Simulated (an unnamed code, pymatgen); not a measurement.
# What cell gives these lines?

The list is the powder pattern of one crystalline phase, taken with Mo Kα (mean) X-rays, λ = 0.71073 Å. Its formula is KZn. Its calculated density is 2.35 g/cm³.

The pattern is calculated, not measured: kinematic powder X-ray diffraction, neutral independent atoms without anomalous dispersion, Lorentz-polarisation factor of an unpolarised beam without monochromator (pymatgen; no thermal factor). Listed are the 25 strongest lines between 2° and 60°.

| 2θ (°) | I |
| --- | --- |
| 9.711 | 7.7 |
| 13.750 | 100.0 |
| 16.861 | 3.1 |
| 19.493 | 19.1 |
| 21.820 | 4.9 |
| 23.932 | 41.1 |
| 27.703 | 12.8 |
| 29.421 | 2.5 |
| 31.051 | 17.5 |
| 32.608 | 1.4 |
| 34.101 | 4.2 |
| 35.539 | 1.1 |
| 36.928 | 18.8 |
| 39.580 | 1.8 |
| 40.852 | 1.2 |
| 42.092 | 8.6 |
| 43.302 | 0.5 |
| 44.486 | 4.7 |
| 45.646 | 0.7 |
| 46.783 | 3.8 |
| 48.997 | 3.2 |
| 51.138 | 8.2 |
| 55.241 | 4.1 |
| 57.217 | 0.9 |
| 59.149 | 3.1 |

**Task.** Index the lines, give the cell and say what the absences tell of the space group.

Take 1/d² = (2 sin θ/λ)² for each line. The values are whole multiples N of one number, 0.056734 Å⁻², so the metric is cubic with N = h² + k² + l².

```
2θ (°)  1/d² (Å⁻²)   N       hkl  a = d√N (Å)
 9.711     0.05673   1       100       4.1984
13.750     0.11347   2       110       4.1984
16.861     0.17021   3       111       4.1983
19.493     0.22694   4       200       4.1983
21.820     0.28366   5       210       4.1984
23.932     0.34039   6       211       4.1984
27.703     0.45386   8       220       4.1984
29.421     0.51062   9  221, 300       4.1983
31.051     0.56734  10       310       4.1984
32.608     0.62408  11       311       4.1983
34.101     0.68080  12       222       4.1984
35.539     0.73754  13       320       4.1983
36.928     0.79427  14       321       4.1983
39.580     0.90773  16       400       4.1984
40.852     0.96448  17  410, 322       4.1983
42.092     1.02123  18  411, 330       4.1983
43.302     1.07793  19       331       4.1984
44.486     1.13466  20       420       4.1984
```

(The table shows the first 18 lines; the rest index alike.) Cell: a = 4.1984 Å; volume 74.0 Å³.

In the true structure no condition holds for general hkl: the lattice is primitive. The space group sets no further condition on zones or rows. Absences alone leave P23, Pm-3, P432, P-43m and Pm-3m; intensities must choose among them.

Z = ρV/(1.6605 M) = 2.35 × 74.0/(1.6605 × 104.51) = 1.00, so Z = 1.

The structure behind the pattern is KZn in Pm-3m (no. 221):

```csv
site,atom,x,y,z
1a,Zn,0,0,0
1b,K,1/2,1/2,1/2
```

A made-up structure: cell and coordinates come from a PBE relaxation of a made-up starting structure.

What the underlying runs cost (KZn), all on 4 threads of Arm Neoverse V1, shared host:

| program | run | level | atoms | k-mesh | cutoff | wall time |
| --- | --- | --- | --- | --- | --- | --- |
| pymatgen | X-ray powder pattern | – | – | – | – | 1.4 s |
| unnamed code | cell relaxation | PBE | 2 | 7×7×7 | 420 eV | 2.1 s |

[Logs are printed without paths, hosts, clocks, repeated set-up lines and the standing remarks that a program may print on its own settings, such as how far it seeks lower states.]

[A formula made up here can match a known compound.]
